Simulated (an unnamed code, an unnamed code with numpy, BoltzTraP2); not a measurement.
# CuAgBr2 (invented, CuAu-ordered zincblende type): electron mobility, acoustic against temperature, fitted and tested on a withheld row

System: CuAgBr2 (invented, CuAu-ordered zincblende type), 1 Cu, 1 Ag and 2 Br in the cell, space group P-4m2. Cell as run: a = 3.975, b = 3.975, c = 6.035 Å, angles 90.0, 90.0, 90.0°, 4 atoms. From the study “CuAgBr2 (invented, CuAu-ordered zincblende type): polar coupling, polarons and model mobilities”.

Method: DFT LDA, scalar-relativistic, plane waves, PAW (unnamed code). Settings shared by all rows: cutoff 420 eV. The relaxation-time mobilities include in-scattering, computed again from the inputs after a first pass without it. The continuum model cannot tell whether a carrier traps itself on a few atoms, as holes do in many halides and oxides. Two models stand side by side: the polaron model dresses the carrier and counts polar modes alone, while the relaxation-time model keeps the bare mass and adds acoustic and impurity scattering, so their mobilities need not agree. Hellwarth's formula also reads low where kT is well under the phonon energy, by about 3kT/2ħω. These are closed-form models on parabolic, isotropic bands, good for trends.

Models at n = N_ionised = 1e16 cm^-3; no intervalley or optical deformation scattering.

Results; the value marked ? is withheld:

```csv
temperature (K),"electron mobility, acoustic (cm²/Vs)"
100,385000
150,211000
200,137000
300,?
400,48600
500,34800
700,21000
```

**Question.** Choose a law, fit it, and give the withheld electron mobility, acoustic (temperature = 300 K).

**Law.** Phonon-limited mobilities often follow a power of the temperature over a limited range, a straight line of ln μ against ln T. Only rows from 200 K up are used. In symbols, ln μ = c0 + c1 ln T, with electron mobility, acoustic in cm²/Vs.

**Fit.** Least squares on 4 rows: the means are 6.01388 for ln T and 10.7572 for ln μ; the sums about the means are Sxx = 0.841449 and Sxy = -1.25938. So c1 = Sxy/Sxx = -1.4967 and c0 = 10.7572 − c1 × 6.01388 = 19.758.

```csv
temperature (K),ln T,ln μ,computed,fit,computed − fit
200,5.2983,11.8277,137000,137040.9,-40.9
400,5.9915,10.7914,48600,48558.4,41.6
500,6.2146,10.4574,34800,34773.4,26.6
700,6.5511,9.9523,21000,21014.5,-14.5
```

The exponent is c1 = -1.5, so μ goes as T^-1.5 over this range. This recovers the T^(−3/2) law that the deformation-potential formula has built in.

**Prediction.** At temperature = 300 K, ln T = 5.7038, the fit gives ln μ = 11.2211, so the law predicts 74691.6 cm²/Vs. The computed value is 74700 cm²/Vs, 8.4 above the prediction (under 0.1 % of it). The row lies between fitted rows, so this is an interpolation.

Wall times in the study that this comes from, which may hold more runs than are used here (LDA, CuAgBr2, 4 atoms), all on 2 threads of Arm Neoverse V2, shared host:

| program | run | k-mesh | cutoff | dense mesh | runs | wall time |
| --- | --- | --- | --- | --- | --- | --- |
| unnamed code | SCF | 4×4×4 | 420 eV | – | 1 | 2.4 s |
| unnamed code | cell relaxation | 6×6×4 | 420 eV | – | 1 | 24 s |
| unnamed code | cell relaxation | 10×10×6 | 420 eV | – | 2 | 50 to 73 s each |
| unnamed code | SCF, dense-mesh levels and bands, from a saved state | 10×10×6 | 420 eV | 14×14×10 | 1 | 42 s |
| unnamed code | SCF and states at listed k-points, from a saved state | 10×10×6 | 420 eV | – | 1 | 30 s |
| BoltzTraP2 | BoltzTraP2 interpolation and integration | – | – | 14×14×10 | 1 | 4.1 s |
| unnamed code | relaxation of atoms and states at listed k-points | 8×8×6 | 420 eV | – | 6 | 17 to 73 s each |
| unnamed code | SCF | 8×8×6 | 420 eV | – | 1 | 14 s |
| unnamed code | DFPT phonons | 10×10×6 | 420 eV | – | 1 | 7.9 min |

[Launcher and loader lines and one remark on files are left out of these logs.]

[Logs are printed without paths, hosts, clocks, repeated set-up lines and the standing remarks that a program may print on its own settings, such as how far it seeks lower states.]

[Hosts, paths, dates, database ids (printed as entryN), source tags and the programs' standing remarks are cut or masked in the printed files.]
